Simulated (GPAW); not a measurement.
# In chain with one bond drawn out by 0.2 Å: current against bias, fitted and tested on a withheld row

System: In chain with one bond drawn out by 0.2 Å, 10 In in the cell. Cell as run: a = 9.000, b = 9.000, c = 29.700 Å, angles 90.0, 90.0, 90.0°, 10 atoms. From the study “An In chain with one bond drawn out: a series of junctions”.

Method: GPAW LCAO, PAW setups; Landauer transmission from Green's functions with principal layers (ASE), zero bias; GPAW LCAO, PAW setups; Landauer transmission from Green's functions with principal layers (ASE), zero bias (GPAW 26.7.0). Settings shared by all rows: stretch 0.2 Å, DZP basis, LDA, grid spacing 0.2 Å, smearing width 0.1 eV, energies (-2, 2, 0.05) eV, broadening 0.0001 eV, 13 k-points along the leads, period 8.85 Å, temperature 500 K. The geometry was built from estimated bond lengths and not relaxed, so the numbers describe this model structure. Spin-orbit coupling is left out, which matters for the heavy atoms here. The currents use the zero-bias T(E) throughout, which holds only while the bias is small against the distance to the nearest feature. Atomic orbitals end short of the vacuum, so tunnelling across a wide gap comes out too low. Within about eight thermal energies of the Fermi level ln T(E) bends sharply from one computed energy to the next, or the lead's channel count changes, so the thermal averages, above all the thermopower, rest on an interpolation that may be rough.

Current through one cell, from the zero-bias transmission. not self-consistent under bias; the bias window is split evenly.

The table, with one value held back:

```csv
bias (V),current (μA)
0.1,22.3
0.2,44.1
0.5,100.3
1,?
1.5,252.0
2,327.5
```

Q: Choose a law, fit it, and give the withheld current (bias = 1 V).

**Law.** With a transmission fixed at zero bias and a window split evenly, the current is odd in the bias: the first term is the conductance and the next ones follow the change of the transmission across the window. In symbols, I = c1 V + c3 V³ + c5 V⁵, with current in μA.

**Fit.** Least squares on 5 rows gives c1 = 210.106, c3 = -27.943 and c5 = 4.0893.

```csv
bias (V),computed,fit,computed − fit
0.1,22.3,20.98,1.32
0.2,44.1,41.80,2.30
0.5,100.3,101.69,-1.39
1.5,252.0,251.90,0.10
2,327.5,327.53,-0.03
```

In this fit the linear term is a conductance of 2.71 G₀ (G₀ = 77.48 μS).

**Prediction.** At bias = 1 V the law predicts 186.25 μA. The computed value is 176.7 μA, 9.55 below the prediction (5.1 % of it). The row lies between fitted rows, so this is an interpolation. The miss is 7.1 times the rms residual of the fit, 1.34.

So the prediction fails: the law follows the fitted rows but not this one.

The run (GPAW, transmission, LDA, LCAO, In, 10 atoms, k-mesh 1×1×3, basis dzp, transverse mesh 1×1) took 36 s on 1 thread of Arm Neoverse V2, shared host.

[Logs are printed without paths, hosts, clocks, repeated set-up lines and the standing remarks that a program may print on its own settings, such as how far it seeks lower states.]

[Hosts, paths, dates, database ids (printed as entryN), source tags and the programs' standing remarks are cut or masked in the printed files.]
